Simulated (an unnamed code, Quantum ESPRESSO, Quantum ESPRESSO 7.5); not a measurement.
## blue phosphorene, 3×3 cell, one P replaced by C: simulated STM images

Aim: filled- and empty-state images of blue phosphorene, 3×3 cell, one P replaced by C in the Tersoff-Hamann picture.

Method: plane-wave DFT, PBE, GBRV ultrasoft pseudopotentials (geometry and cross-check by the unnamed code with PAW datasets; geometry under PBE), in Quantum ESPRESSO 7.5.

## (1) Set-up

The cell holds 18 atoms: 17 P and 1 C. Its edges and angles: a = 9.840 Å, b = 9.840 Å, c = 16.240 Å, α = 90.0°, β = 90.0°, γ = 120.0°. It derives from P. Vacuum lies along c.

## (2) Geometry from the unnamed code

A relaxation in the unnamed code fixes the structure of this slab for the runs on it.

The input, input.yaml:

```yaml
crystal:
  lattice:
    - [9.84, 0.0, 0.0]
    - [-4.92, 8.5216899732, 0.0]
    - [0.0, 0.0, 16.24]
  atoms:
    - { symbol: P, position: [0.2222222222, 0.1111111111, 0.4618226601] }
    - { symbol: P, position: [0.2222222222, 0.4444444444, 0.4618226601] }
    - { symbol: P, position: [0.2222222222, 0.7777777778, 0.4618226601] }
    - { symbol: P, position: [0.5555555556, 0.1111111111, 0.4618226601] }
    - { symbol: P, position: [0.5555555556, 0.4444444444, 0.4618226601] }
    - { symbol: P, position: [0.5555555556, 0.7777777778, 0.4618226601] }
    - { symbol: P, position: [0.8888888889, 0.1111111111, 0.4618226601] }
    - { symbol: P, position: [0.8888888889, 0.4444444444, 0.4618226601] }
    - { symbol: P, position: [0.8888888889, 0.7777777778, 0.4618226601] }
    - { symbol: C, position: [0.1111111111, 0.2222222222, 0.5381773399], spin: 1.0 }
    - { symbol: P, position: [0.1111111111, 0.5555555556, 0.5381773399] }
    - { symbol: P, position: [0.1111111111, 0.8888888889, 0.5381773399] }
    - { symbol: P, position: [0.4444444444, 0.2222222222, 0.5381773399] }
    - { symbol: P, position: [0.4444444444, 0.5555555556, 0.5381773399] }
    - { symbol: P, position: [0.4444444444, 0.8888888889, 0.5381773399] }
    - { symbol: P, position: [0.7777777778, 0.2222222222, 0.5381773399] }
    - { symbol: P, position: [0.7777777778, 0.5555555556, 0.5381773399] }
    - { symbol: P, position: [0.7777777778, 0.8888888889, 0.5381773399] }
magnetization:
  spin_polarized: true
kpoints:
  mp_grid: { grid: [3, 3, 1] }
hamiltonian:
  xc: pbe
scf:
  occupations: { method: fermi_dirac, width: 0.05 }
  convergence: { dr2_threshold: 1.0e-08 }
relax:
  f_tol: 0.02
output:
  write_potential: true
  write_density: true
  volumetric_format: npy
```

Command:

```bash
> dft run input.yaml --threads 4 --pin off --max-ram 8192MiB --backend cpu --events-out ev --progress --plain --runs-dir out
```

Numbers of over 12 decimals in the logs are rounded to 6 here.

The program printed:

```text
Engine: dft, aarch64-unknown-linux-gnu
Pseudopotentials: kind: paw
Pseudopotential: P, paw, valence charge 5, recommended cutoff 420 eV (normal), P.paw
Pseudopotential: C, paw, valence charge 4, recommended cutoff 420 eV (normal), C.paw
Functional definition: PBE
  parameter kappa = 0.804
  parameter beta = 0.066725
  exchange = pbe_x(kappa = kappa, mu = beta*pi^2/3)
  correlation = pbe_c(beta = beta)
Crystal: 18 atoms, lattice volume = 1361.780 Å³
Basis set: ecut = 420 eV, 26719 PW (Γ), exchange–correlation on 144×144×240 points (8 copies of the dense FFT grid, shifted against one another)
Bands: 63, of which v1, the nominal top of the filled ones, is band 45 counted from 1 (44 counted from 0)
Symmetry: 6 space group operations
Space group: P3m1 (ITA 156), of the structure as read, at distance tolerance 1.1e-4 Å
Magnetic group: BNS 156.49 (UNI 1279), of the structure as read, at distance tolerance 1.1e-4 Å
k-points: 3 of 9 (time reversal used)
Non-local potential: P, projectors of the file, l = 0: 2, l = 1: 2, l = 2: 2
Non-local potential: C, projectors of the file, l = 0: 2, l = 1: 2, l = 2: 1
PAW form: soft (Blöchl's): semilocal exchange-correlation on the pseudo side does not see the compensation charge
PAW one-centre angular grid: P, 110 points (default); XC on 64 Gauss nodes
PAW one-centre angular grid: C, 110 points (default); XC on 64 Gauss nodes
Initial density: superposition of atomic densities (neutral atoms: chi_scale 0, normalization atom)
Starting moments: Σ|m| = 1 μB on 1 of 18 sites
Initial wavefunctions: pseudopotential atomic-orbital guess
Functional: x = pbe(κ = 0.804, μ = 0.219515), c = pbe(β = 0.066725)
SCF iter   1: F=—  HF=-13093.406534 eV  |F-HF|=—  |Δ(HF+E_count)|=         —  Δρ=1.08e-2 (↑9.97e-3 ↓1.08e-2)  dr2=5.54e0  dr2_m=7.36e-2  M=0.808 μB ∫|m|=1.004 μB  β_m=0.30  ethr=3.10e-3  ⟨swp⟩=11.0  Hψ=2438  notcnv=0  defer=2
preconditioner: auto → Resta (q_TF=auto, 1.732 Å⁻¹)  ε∞=2.2  [insulator: Δε(μ)=0.177 eV  Ē_g=8.698 eV  σ=0.050 eV  W_gap=0.71  n_scr=134 (ndim 8)  ℏωp=9.5 eV  f_vac=0.642  D(μ)=6.24/eV (n_scr^D=22)  ε∞_Penn≈2.2  vacuum switching on, ρ_ref=5.5e-3 e/Å³]
spin=Collinear: Resta preconditioning applied to the charge; magnetization (m = ρ↑ − ρ↓) channel mixes plain (no charge-response kernel on spin).
SCF iter   2: F=—  HF=-13092.830998 eV  |F-HF|=—  |Δ(HF+E_count)|=   5.76e-1  Δρ=7.59e-3 (↑7.59e-3 ↓7.04e-3)  dr2=2.24e0  dr2_m=5.95e-2  M=0.963 μB ∫|m|=1.041 μB  β_m=0.30  ethr=3.10e-3  ⟨swp⟩=2.5  Hψ=541  notcnv=0  defer=42
SCF iter   3: F=—  HF=-13092.616142 eV  |F-HF|=—  |Δ(HF+E_count)|=   2.15e-1  Δρ=5.11e-3 (↑5.11e-3 ↓5.10e-3)  dr2=9.47e-1  dr2_m=3.30e-2  M=0.951 μB ∫|m|=1.043 μB  β_m=0.30  ethr=2.51e-3  ⟨swp⟩=2.0  Hψ=485  notcnv=0  defer=46
SCF iter   4: F=—  HF=-13092.476517 eV  |F-HF|=—  |Δ(HF+E_count)|=   1.40e-1  Δρ=1.52e-3 (↑1.38e-3 ↓1.52e-3)  dr2=6.40e-2  dr2_m=1.92e-2  M=0.950 μB ∫|m|=1.039 μB  β_m=0.30  ethr=1.06e-3  ⟨swp⟩=3.7  Hψ=702  notcnv=0  defer=58
SCF iter   5: F=—  HF=-13092.484579 eV  |F-HF|=—  |Δ(HF+E_count)|=   8.06e-3  Δρ=1.31e-3 (↑1.31e-3 ↓1.05e-3)  dr2=3.08e-2  dr2_m=1.44e-2  M=0.977 μB ∫|m|=1.060 μB  β_m=0.30  ethr=7.19e-5  ⟨swp⟩=3.3  Hψ=616  notcnv=0  defer=61
SCF iter   6: F=—  HF=-13092.491288 eV  |F-HF|=—  |Δ(HF+E_count)|=   6.71e-3  Δρ=8.99e-4 (↑8.11e-4 ↓8.99e-4)  dr2=2.01e-3  dr2_m=8.67e-3  M=0.971 μB ∫|m|=1.058 μB  β_m=0.30  ethr=3.46e-5  ⟨swp⟩=2.3  Hψ=497  notcnv=0  defer=56
SCF iter   7: F=—  HF=-13092.497595 eV  |F-HF|=—  |Δ(HF+E_count)|=   6.31e-3  Δρ=7.13e-4 (↑6.84e-4 ↓7.13e-4)  dr2=3.56e-4  dr2_m=6.01e-3  M=0.975 μB ∫|m|=1.062 μB  β_m=0.30  ethr=2.25e-6  ⟨swp⟩=2.7  Hψ=658  notcnv=0  defer=56
SCF iter   8: F=—  HF=-13092.501722 eV  |F-HF|=—  |Δ(HF+E_count)|=   4.13e-3  Δρ=5.80e-4 (↑5.58e-4 ↓5.80e-4)  dr2=1.72e-4  dr2_m=4.03e-3  M=0.976 μB ∫|m|=1.065 μB  β_m=0.30  ethr=4.00e-7  ⟨swp⟩=2.5  Hψ=595  notcnv=0  defer=56
Mixer restart at iter 8: flushing history
spin-set hold released at iteration 8 (site moments contracting): the magnetisation degrees of freedom join the quasi-Newton model from the next iteration; the mixer history was flushed
SCF iter   9: F=—  HF=-13092.504391 eV  |F-HF|=—  |Δ(HF+E_count)|=   2.67e-3  Δρ=4.86e-4 (↑4.44e-4 ↓4.86e-4)  dr2=7.19e-5  dr2_m=2.70e-3  M=0.977 μB ∫|m|=1.067 μB  β_m=0.53  ethr=1.94e-7  ⟨swp⟩=2.8  Hψ=665  notcnv=0  defer=56
SCF iter  10: F=—  HF=-13092.509740 eV  |F-HF|=—  |Δ(HF+E_count)|=   5.35e-3  Δρ=1.97e-4 (↑1.97e-4 ↓1.38e-4)  dr2=1.67e-3  dr2_m=2.40e-4  M=0.982 μB ∫|m|=1.077 μB  β_m=0.47  ethr=8.07e-8  ⟨swp⟩=4.0  Hψ=929  notcnv=0  defer=56
SCF iter  11: F=—  HF=-13092.509944 eV  |F-HF|=—  |Δ(HF+E_count)|=   2.05e-4  Δρ=5.08e-5 (↑3.69e-5 ↓5.08e-5)  dr2=2.55e-5  dr2_m=2.08e-5  M=0.982 μB ∫|m|=1.081 μB  β_m=0.60  ethr=8.07e-8  ⟨swp⟩=3.2  Hψ=795  notcnv=0  defer=56
SCF iter  12: F=—  HF=-13092.509954 eV  |F-HF|=—  |Δ(HF+E_count)|=   9.67e-6  Δρ=2.70e-5 (↑2.70e-5 ↓2.19e-5)  dr2=2.85e-5  dr2_m=6.11e-6  M=0.982 μB ∫|m|=1.080 μB  β_m=0.60  ethr=2.87e-8  ⟨swp⟩=2.0  Hψ=596  notcnv=0  defer=56
SCF iter  13: F=—  HF=-13092.509967 eV  |F-HF|=—  |Δ(HF+E_count)|=   1.30e-5  Δρ=1.38e-5 (↑1.17e-5 ↓1.38e-5)  dr2=3.74e-6  dr2_m=1.87e-6  M=0.982 μB ∫|m|=1.080 μB  β_m=0.69  ethr=2.87e-8  ⟨swp⟩=2.0  Hψ=521  notcnv=0  defer=56
SCF iter  14: F=—  HF=-13092.509863 eV  |F-HF|=—  |Δ(HF+E_count)|=   1.04e-4  Δρ=6.44e-6 (↑4.58e-6 ↓6.44e-6)  dr2=1.05e-6  dr2_m=3.17e-7  M=0.982 μB ∫|m|=1.080 μB  β_m=0.67  ethr=4.20e-9  ⟨swp⟩=3.3  Hψ=711  notcnv=0  defer=56
SCF iter  15: F=—  HF=-13092.509864 eV  |F-HF|=—  |Δ(HF+E_count)|=   4.07e-7  Δρ=3.01e-6 (↑3.01e-6 ↓2.70e-6)  dr2=1.65e-7  dr2_m=9.15e-8  M=0.982 μB ∫|m|=1.080 μB  β_m=0.73  ethr=1.18e-9  ⟨swp⟩=2.5  Hψ=648  notcnv=0  defer=56
SCF iter  16: F=—  HF=-13092.509864 eV  |F-HF|=—  |Δ(HF+E_count)|=   1.41e-7  Δρ=1.44e-6 (↑1.11e-6 ↓1.44e-6)  dr2=4.07e-8  dr2_m=1.67e-8  M=0.982 μB ∫|m|=1.079 μB  β_m=0.73  ethr=1.85e-10  ⟨swp⟩=2.3  Hψ=593  notcnv=0  defer=56
SCF iter  17: F=—  HF=-13092.509864 eV  |F-HF|=—  |Δ(HF+E_count)|=   2.18e-8  Δρ=6.31e-7 (↑2.71e-7 ↓6.31e-7)  dr2=1.13e-8  dr2_m=2.05e-9  M=0.982 μB ∫|m|=1.079 μB  β_m=0.67  ethr=4.58e-11  ⟨swp⟩=2.5  Hψ=632  notcnv=0  defer=56
SCF iter  18: F=-13092.509864 eV  HF=-13092.509864 eV  |F-HF|=1.49e-10  |Δ(HF+E_count)|=   1.18e-9  Δρ=1.60e-7 (↑1.60e-7 ↓1.03e-7)  dr2=5.29e-10  dr2_m=1.67e-10  M=0.982 μB ∫|m|=1.079 μB  ethr=1.12e-11  ⟨swp⟩=9.0  Hψ=2322  notcnv=0
SCF 1 converged in 18 iterations: F = -13092.509864 eV  dr2 = 5.29e-10
[...]
SCF iter   4: F=—  HF=-13094.924850 eV  |F-HF|=—  |Δ(HF+E_count)|=   2.32e-6  Δρ=1.60e-5 (↑1.60e-5 ↓1.35e-5)  dr2=3.77e-6  dr2_m=1.81e-6  M=0.792 μB ∫|m|=0.911 μB  β_m=0.58  ethr=5.64e-8  ⟨swp⟩=2.2  Hψ=553  notcnv=0  defer=51
SCF iter   5: F=—  HF=-13094.924736 eV  |F-HF|=—  |Δ(HF+E_count)|=   1.14e-4  Δρ=6.58e-6 (↑6.58e-6 ↓5.03e-6)  dr2=1.95e-6  dr2_m=3.16e-7  M=0.793 μB ∫|m|=0.911 μB  β_m=0.54  ethr=4.24e-9  ⟨swp⟩=2.5  Hψ=602  notcnv=0  defer=51
SCF iter   6: F=—  HF=-13094.924736 eV  |F-HF|=—  |Δ(HF+E_count)|=   1.43e-7  Δρ=3.31e-6 (↑3.31e-6 ↓2.84e-6)  dr2=2.20e-7  dr2_m=1.04e-7  M=0.793 μB ∫|m|=0.912 μB  β_m=0.60  ethr=2.19e-9  ⟨swp⟩=2.5  Hψ=609  notcnv=0  defer=51
SCF iter   7: F=—  HF=-13094.924736 eV  |F-HF|=—  |Δ(HF+E_count)|=   1.37e-7  Δρ=2.04e-6 (↑2.04e-6 ↓1.54e-6)  dr2=9.23e-8  dr2_m=3.44e-8  M=0.793 μB ∫|m|=0.912 μB  β_m=0.61  ethr=2.47e-10  ⟨swp⟩=2.5  Hψ=642  notcnv=0  defer=51
iter 8 did not close the SCF: its close was put off for a magnetic moment that had not settled (scf_convergence_deferred on its scf_iter line)
SCF iter   8: F=-13094.924736 eV  HF=-13094.924736 eV  |F-HF|=4.68e-9  |Δ(HF+E_count)|=   3.61e-8  Δρ=1.05e-6 (↑7.94e-7 ↓1.05e-6)  dr2=8.01e-9  dr2_m=9.71e-9  M=0.793 μB ∫|m|=0.912 μB  β_m=0.71  ethr=1.12e-11  ⟨swp⟩=8.5  Hψ=2820  notcnv=0
iter 9 did not close the SCF: its close was put off for a magnetic moment that had not settled (scf_convergence_deferred on its scf_iter line)
SCF iter   9: F=-13094.924736 eV  HF=-13094.924736 eV  |F-HF|=2.28e-9  |Δ(HF+E_count)|=   1.72e-8  Δρ=3.51e-7 (↑3.12e-7 ↓3.51e-7)  dr2=4.03e-9  dr2_m=1.15e-9  M=0.793 μB ∫|m|=0.912 μB  β_m=0.69  ethr=9.00e-12  ⟨swp⟩=7.0  Hψ=2478  notcnv=0
iter 10 did not close the SCF: its close was put off for a magnetic moment that had not settled (scf_convergence_deferred on its scf_iter line)
SCF iter  10: F=-13094.924736 eV  HF=-13094.924736 eV  |F-HF|=5.17e-10  |Δ(HF+E_count)|=   1.15e-9  Δρ=1.95e-7 (↑1.95e-7 ↓1.48e-7)  dr2=1.04e-9  dr2_m=2.92e-10  M=0.793 μB ∫|m|=0.912 μB  β_m=0.68  ethr=4.53e-12  ⟨swp⟩=6.8  Hψ=2246  notcnv=0
SCF iter  11: F=-13094.924736 eV  HF=-13094.924736 eV  |F-HF|=0.00e0  |Δ(HF+E_count)|=  3.51e-10  Δρ=6.57e-8 (↑6.57e-8 ↓5.89e-8)  dr2=6.33e-11  dr2_m=4.17e-11  M=0.793 μB ∫|m|=0.912 μB  ethr=1.17e-12  ⟨swp⟩=6.0  Hψ=2139  notcnv=0
SCF 7 converged in 11 iterations: F = -13094.924736 eV  dr2 = 6.33e-11
relax step   7: F+E_penalty+E_count = -13094.92473630 eV  Δ(F+E_penalty+E_count) = -5.092e-4 eV  max|allowed force component| = 1.826e-2 eV/Å  Δτ_max = 0.0115 Å  (11 SCF iters, accepted)
NSCF: frozen V_eff on 3 k-points
the band table was solved once a step of the walk had ended and its energy, with any forces and stress, was formed, with the checks that follow a solve (2535 applications of the Hamiltonian). They found nothing against the state; the energy, forces and stress were not computed again (output.eigenvalues in the input reference)
WARN: The output density's exchange-correlation potential varies sharply where the density is thin. Do not read a vacuum level from v_tot or v_xc, or from such a field of the output density. On a cell that repeats whose density bears no net charge and no dipole along the vacuum's axis use v_es (v_loc + v_h of the components); under efield.dipole_correction with no amplitude use v_es + v_field, which holds any externa [...]
SCF converged after 11 iterations
Magnetization: 0.7931 μB (44.8965 up, 44.1035 down)
Absolute magnetization: 0.9142 μB (∫|ρ↑−ρ↓|, with the PAW one-centre terms)
Spin contamination: 0.0063 ħ² per cell (⟨S²⟩ above its minimum at these occupations)
Per-site moments (μB) at R_I (Å): [(0.012268, 0.758549), (0.012268, 0.758549), (-0.00160962, 0.932452), (-0.00160962, 0.932452), (0.00487942, 0.929930), (-0.00160962, 0.932452), (0.012268, 0.758549), (0.00487942, 0.929930), (0.00487942, 0.929930), (0.205823, 0.758549), (0.018341, 0.929930), (0.018341, 0.929930), (0.018341, 0.929930), (0.018341, 0.929930), (0.00195031, 0.932452), (0.018341, 0.929930), (0.00167771, 0.931128), (0.018341, 0.929930)]
Free energy (F): -13094.924736 eV
Harris-Foulkes:  -13094.924736 eV  (|F-HF|=0.00e0)
Internal energy: -13094.907632 eV  (E = F + TS)
E sigma→0 (E₀):  -13094.916184 eV
Entropy (-TS):   -0.017104 eV (-0.950 meV/atom)
Fermi energy:    -2.025661 eV
--- Per-component energies (eV) ---
  E_band       = -744.433247
  E_kinetic    = 1261.294050
  E_local      = -16702.042446  (includes V_loc(G=0)·N_el)
  E_nonlocal   = 602.821041
  E_hartree    = 7651.194802
  E_xc         = -1080.564566
  E_vxc        = -1075.010372  (∫ρ·V_xc dr)
  E_paw        = -9777.076816  (= ΣΔE_a)
  E_vpaw       = -133.885204  (= ΣTr[D̂ρ^β])
  E_aug_tail   = 0.000064  (compensation charges beyond the density's cutoff)
  E_ewald      = 4949.466239
  E_smearing   = -0.017104  (= −TS)
  E_closure    = -0.000000  (closes the sum)
  Σ components = -13094.924736   (vs F -13094.924736, Δ=0.00e0)
--- Forces (eV/Å), atoms counted from 1 ---
  atom   1  P     -0.00021095     0.00012179     0.00798474
  atom   2  P      0.00000000    -0.00024359     0.00798474
  atom   3  P      0.00322834     0.00186388     0.00464434
  atom   4  P      0.00000000    -0.00372776     0.00464434
  atom   5  P     -0.00344565    -0.00198934     0.00142877
  atom   6  P     -0.00322834     0.00186388     0.00464434
  atom   7  P      0.00021095     0.00012179     0.00798474
  atom   8  P      0.00344565    -0.00198934     0.00142877
  atom   9  P      0.00000000     0.00397869     0.00142877
  atom  10  C      0.00000000    -0.00000000    -0.01826071
  atom  11  P      0.00010303     0.00668852    -0.00400494
  atom  12  P      0.00584394    -0.00325503    -0.00400494
  atom  13  P      0.00574091    -0.00343349    -0.00400494
  atom  14  P     -0.00010303     0.00668852    -0.00400494
  atom  15  P      0.00000000    -0.00000000    -0.00476295
  atom  16  P     -0.00574091    -0.00343349    -0.00400494
  atom  17  P      0.00000000    -0.00000000     0.00488337
  atom  18  P     -0.00584394    -0.00325503    -0.00400494
  max |Σ_I F_I| component: 3.59e-6 eV/Å
--- Band table (eV; the first three rows and the last of 6) ---
  k-point 0 ↑: bands = [... 41 lower, -3.3871, -3.1477, -3.1477, -2.4956, -1.3188, -1.2556, -1.2556, -1.0714, ... 14 higher]
  k-point 1 ↑: bands = [... 41 lower, -3.3211, -3.1164, -3.0627, -2.1702, -1.1140, -0.6911, -0.5077, -0.4603, ... 14 higher]
  k-point 2 ↑: bands = [... 41 lower, -3.2925, -3.2089, -3.1428, -2.0662, -0.4190, 0.0062, 0.0241, 0.1844, ... 14 higher]
  k-point 2 ↓: bands = [... 41 lower, -3.2636, -3.1213, -3.1059, -1.6323, -0.3853, 0.0527, 0.0542, 0.2058, ... 14 higher]
--- Relaxed structure (7 steps of the walk, 7 accepted, 0 SCFs on fresh bases) ---
  F+E_penalty+E_count = -13094.92473630 eV   max|allowed force component| = 1.826e-2 eV/Å
  atoms:
    - { symbol: P, position: [0.216063, 0.117270, 0.463306] }
    - { symbol: P, position: [0.216063, 0.432127, 0.463306] }
    - { symbol: P, position: [0.223913, 0.778623, 0.466151] }
    - { symbol: P, position: [0.554710, 0.109420, 0.466151] }
    - { symbol: P, position: [0.558893, 0.446113, 0.464071] }
    - { symbol: P, position: [0.554710, 0.778623, 0.466151] }
    - { symbol: P, position: [0.901207, 0.117270, 0.463306] }
    - { symbol: P, position: [0.887220, 0.446113, 0.464071] }
    - { symbol: P, position: [0.887220, 0.774440, 0.464071] }
    - { symbol: C, position: [0.111111, 0.222222, 0.489574] }
    - { symbol: P, position: [0.107730, 0.550004, 0.540664] }
    - { symbol: P, position: [0.107730, 0.891059, 0.540664] }
    - { symbol: P, position: [0.442274, 0.225603, 0.540664] }
    - { symbol: P, position: [0.442274, 0.550004, 0.540664] }
    - { symbol: P, position: [0.444444, 0.888889, 0.543504] }
    - { symbol: P, position: [0.783329, 0.225603, 0.540664] }
    - { symbol: P, position: [0.777778, 0.555556, 0.542350] }
    - { symbol: P, position: [0.783329, 0.891059, 0.540664] }
```

Elapsed: 2 min, on 4 threads of Arm Neoverse V2, shared host; peak memory 2.2 GiB.

The steps of the relaxation:

```tsv
step	energy less that of the first step (eV)	largest force component (eV/Å)
1	0.0000	4.6968
2	-1.3140	3.4019
3	-2.1664	1.3248
4	-2.3601	0.4508
5	-2.4109	0.0792
6	-2.4144	0.0400
7	-2.4149	0.0183
```

Forces are held to the 6 operations that the run works with; a distortion that breaks them can't arise in this run.

The atoms that moved most (Å):

```tsv
atom	dx	dy	dz	length
C10	0.000	0.000	-0.789	0.789
P2	0.000	-0.105	0.024	0.108
P1	-0.091	0.052	0.024	0.108
P7	0.091	0.052	0.024	0.108
P15	0.000	0.000	0.087	0.087
P3	0.012	0.007	0.070	0.072
P4	0.000	-0.014	0.070	0.072
P6	-0.012	0.007	0.070	0.072
```

The relaxed structure:

```cif
data_structure
_symmetry_space_group_name_H-M 'P 1'
_symmetry_Int_Tables_number 1
_cell_length_a 9.8400
_cell_length_b 9.8400
_cell_length_c 16.2400
_cell_angle_alpha 90.000
_cell_angle_beta 90.000
_cell_angle_gamma 120.000
_cell_volume 1361.78
loop_
_atom_site_label
_atom_site_type_symbol
_atom_site_fract_x
_atom_site_fract_y
_atom_site_fract_z
_atom_site_occupancy
P1 P 0.21606 0.11727 0.46331 1
P2 P 0.21606 0.43213 0.46331 1
P3 P 0.22391 0.77862 0.46615 1
P4 P 0.55471 0.10942 0.46615 1
P5 P 0.55889 0.44611 0.46407 1
P6 P 0.55471 0.77862 0.46615 1
P7 P 0.90121 0.11727 0.46331 1
P8 P 0.88722 0.44611 0.46407 1
P9 P 0.88722 0.77444 0.46407 1
C10 C 0.11111 0.22222 0.48957 1
P11 P 0.10773 0.55000 0.54066 1
P12 P 0.10773 0.89106 0.54066 1
P13 P 0.44227 0.22560 0.54066 1
P14 P 0.44227 0.55000 0.54066 1
P15 P 0.44444 0.88889 0.54350 1
P16 P 0.78333 0.22560 0.54066 1
P17 P 0.77778 0.55556 0.54235 1
P18 P 0.78333 0.89106 0.54066 1
```

The relaxation lowers the energy by 134 meV an atom.

Read from the output:

```
free energy             : -13094.9247 eV
energy at zero smearing : -13094.9162 eV
smearing term TS        : 0.01710 eV
Fermi energy            : -2.026 eV
magnetization           : 0.7931 μB
absolute magnetization  : 0.9142 μB
symmetry operations     : 6
```

[end of part 1 of 5]

[Logs are printed without paths, hosts, clocks, repeated set-up lines and the standing remarks that a program may print on its own settings, such as how far it seeks lower states.]

[Hosts, paths, dates, database ids (printed as entryN), source tags and the programs' standing remarks are cut or masked in the printed files.]

[Maps of the electrostatic potential energy from the unnamed code leave out the sawtooth potential of an applied field or a dipole correction, so their vacuum need not be flat; planar profiles and work functions include it.]
